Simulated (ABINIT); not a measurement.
# AlGaAs2 (zincblende [001] superlattice) (P-4m2): G0W0 with and without spin-orbit coupling, part 2 of 2

Wanted: the effect of spin-orbit coupling on the quasiparticle gap of AlGaAs2 (zincblende [001] superlattice) (P-4m2).

ABINIT 10.8.3; PBEsol and many-body steps on it, plane waves. Known limits of the many-body steps: not at the basis limit; mesh may overstate the screening; screening head approximate; no spin-orbit coupling in some runs; coarse k mesh.

So far. Step 4 (Scalar-relativistic): The gap on the mesh goes from 1.00 eV to 1.65 eV, a correction of +0.66 eV. Step 5 (Empty states on the mesh, 4×4×2 mesh, 258 bands): On this mesh the gap is 0.894 eV.

The structure was built from a prototype and need not be the compound's stable phase.

### Step 7. With spin-orbit coupling

This step: G0W0 on PBEsol with spin-orbit coupling, plane waves, norm-conserving pseudopotentials.

run.abi

```
acell 3*1.0 Angstrom
rprim 
  4.012873860044 0.000000000000 0.000000000000
  0.000000000000 4.012873860044 0.000000000000
  0.000000000000 0.000000000000 5.653081698734
ntypat 3
znucl 31 33 13
natom 4
typat 1 2 3 2
xred 
  0.000000000000 0.000000000000 0.125000000000
  0.500000000000 0.000000000000 0.375237529043
  0.500000000000 0.500000000000 0.625000000000
  0.000000000000 0.500000000000 0.874762470957
pp_dirpath "pseudos"
pseudos "Ga.upf, As.upf, Al.upf"
ecut 45
nspinor 2
ngkpt 4 4 2
nshiftk 1
shiftk 0 0 0
kptopt 1
chksymbreak 0
istwfk *1
occopt 1
irdwfk 1
optdriver 4
nband 236
gwcalctyp 0
ecutsigx 45
symsigma 0
nkptgw 1
kptgw 
  0.0000000000 0.0000000000 0.0000000000
bdgw 
  67 74
ecuteps 5.5
irdscr 1
ppmodel 1
indata_prefix "in"
outdata_prefix "out"
tmpdata_prefix "tmp"
gwmem 10
```

Run with:

```console
$ OMP_NUM_THREADS=1 mpirun -n 8 abinit run.abi > log
```

Numbers of over 12 decimals in the logs are rounded to 6 here.

What it wrote:

```text
.Version 10.8.3 of ABINIT. v10.8.2 released Aug 2026.

 Symmetries : space group P-4 m 2 (#115); Bravais tP (primitive tetrag.)
[... echo of the input left out ...]
== DATASET  1 ==================================================================
-   mpi_nproc: 8, omp_nthreads: 1 (-1 if OMP is not activated)

--- !DatasetInfo
iteration_state: {dtset: 1, }
dimensions: {natom: 4, nkpt: 12, mband: 236, nsppol: 1, nspinor: 2, nspden: 1, mpw: 8901, }
cutoff_energies: {ecut:  45.0, pawecutdg:  -1.0, }
electrons: {nelect:   7.00000000E+01, charge:   0.00000000E+00, occopt:   1.00000000E+00, tsmear:   1.00000000E-02, }

 SIGMA: Calculation of the GW corrections

 Based on a program developped by R.W. Godby, V. Olevano, G. Onida, and L. Reining.
 Incorporated in ABINIT by V. Olevano, G.-M. Rignanese, and M. Torrent.
.Using double precision arithmetic ; gwpc =  8

[... cell and pseudopotentials left out ...]
--------------------------------------------------------------------------------

 ==== K-mesh for the wavefunctions ====
 Number of points in the irreducible wedge :    12
[... list of points left out ...]
 Together with  8 symmetry operations and time-reversal symmetry
 yields    32 points in the full Brillouin Zone.

 ==== Q-mesh for screening function ====
 Number of points in the irreducible wedge :    12
[... list of points left out ...]
 Together with  8 symmetry operations and time-reversal symmetry
 yields    32 points in the full Brillouin Zone.

 vcoul_init : cutoff-mode = AUXILIARY_FUNCTION
 q-points for optical limit:   1
     1)      0.000010    0.000020    0.000030
 setmesh: FFT mesh size selected  =    45x   45x   72
          total number of points  =       145800

 Number of electrons calculated from density =   70.0000; Expected =   70.0000
[...]
number of symmetry operations                       8
 number of k-points in BZ                           32
 number of q-points in BZ                           32
 number of frequencies for dSigma/dE                 9
 frequency step for dSigma/dE [eV]                0.25
 number of omega for Sigma on real axis              0
 max omega for Sigma on real axis  [eV]           0.00
 zcut for avoiding poles [eV]                     0.10

 EPSILON^-1 parameters (SCR file):
 dimension of the eps^-1 matrix on file            363
 dimension of the eps^-1 matrix used               363
 number of plane-waves for wavefunctions          8901
 number of bands                                   236
 number of q-points in IBZ                          12
 number of frequencies                               2
 number of real frequencies                          1
 number of imag frequencies                          1

 matrix elements of self-energy operator (all in [eV])

 Perturbative Calculation

--- !SelfEnergy_ee
iteration_state: {dtset: 1, }
kpoint     : [   0.000,    0.000,    0.000, ]
spin       : 1
KS_gap     :    0.894
QP_gap     :    1.585
Delta_QP_KS:    0.690
data: !SigmaeeData |
     Band     E0 <VxcDFT>   SigX SigC(E0)      Z dSigC/dE  Sig(E)    E-E0       E
       67   5.144 -13.510 -14.922   1.345   0.794  -0.259 -13.563  -0.053   5.091
       68   5.144 -13.510 -14.922   1.345   0.794  -0.259 -13.563  -0.053   5.091
       69   5.167 -13.685 -15.221   1.452   0.793  -0.260 -13.752  -0.066   5.101
[...]
73   6.455  -9.540  -5.749  -3.555   0.807  -0.239  -9.350   0.190   6.645
       74   6.455  -9.540  -5.749  -3.555   0.807  -0.239  -9.350   0.191   6.646

== END DATASET(S) ==============================================================
================================================================================

 -outvars: echo values of variables after computation  --------
           etotal      0.0000000000E+00
            nband         236
             nkpt          12
          spgroup         115
 [... the other variables as echoed above ...]

 Calculation completed.
```

Wall time 3.8 min (8 MPI ranks of Arm Neoverse N1, shared host); peak memory 2.8 GiB.

This step gave:

```yaml
g0w0_gap_on_the_points_computed: 1.544 eV
starting_gap_on_the_mesh: 0.8942 eV
k_of_the_valence_top: 0, 0, 0
k_of_the_conduction_bottom: 0, 0, 0
z_at_the_valence_top: 0.793
z_at_the_conduction_bottom: 0.807
least_direct_g0w0_gap_on_the_computed_points: 1.544 eV
```

Against G0W0 in ABINIT (4×4×2 mesh, 118 bands, screening to 149.7 eV, Godby-Needs plasmon pole), the gap moves by −0.108 eV.

### Step 8. Side by side

Times are wall times on 8 MPI ranks of Arm Neoverse N1, shared host, good to a factor of about two. A run's time includes the screening step that it read.

| run | mesh | bands | screening cutoff (eV) | DFT gap (eV) | gap on the mesh (eV) | direct (eV) | ε∞ used | time |
| --- | --- | --- | --- | --- | --- | --- | --- | --- |
| scalar-relativistic | 4×4×2 | 118 | 149.7 | 0.996 | 1.652 | 1.652 | 29.54 | 4.3 min |
| with spin-orbit coupling | 4×4×2 | 236 | 149.7 | 0.894 | 1.544 | 1.544 | 31.04 | 48 min |

### Step 9. Results

```yaml
scalar_relativistic: 1.652 eV
with_spin_orbit_coupling: 1.544 eV
known_limits: not at the basis limit; mesh may overstate the screening; screening head approximate; no spin-orbit coupling in some runs; coarse k mesh
```

In words: With spin-orbit coupling: −0.108 eV against scalar-relativistic, −0.101 eV of it in the start. Bands and cutoff are finite, so the gap is not at the basis limit. The miss can reach some tenths of an eV and take either sign; the mesh is an error of its own. In the G0W0 runs levels were corrected at 1 k point alone, so a gap called «on the mesh» is the least over those, and an edge elsewhere would be missed. The 4×4×2 mesh is coarse for this cell, which bears on the long-range parts of exchange and screening. The RPA ε∞ on this mesh reaches over 25; with a narrow direct gap a coarse mesh can overstate it, and the correction is then too small. The long-wavelength limit of the screening leaves out the non-local commutator, which shifts ε∞.

[Paths, hosts, dates, memory and timing lines, banners, echoed tables and standing remarks are left out of the program output.]

[Logs are printed without paths, hosts, clocks, repeated set-up lines and the standing remarks that a program may print on its own settings, such as how far it seeks lower states.]

[Runs of the session that timed out or met a known fault of the program may be left out.]

[Hosts, paths, dates, database ids (printed as entryN), source tags and the programs' standing remarks are cut or masked in the printed files.]

[G0W0 gaps are taken among the corrected bands and points alone; a level outside them can change the order at an edge.]

[Where the unnamed code stands beside ABINIT at settings called matched, ABINIT's density can come from a denser mesh and the files from another edition; pairs whose starting gaps differed by over 0.03 eV were left out, so agreement reads better than it is.]
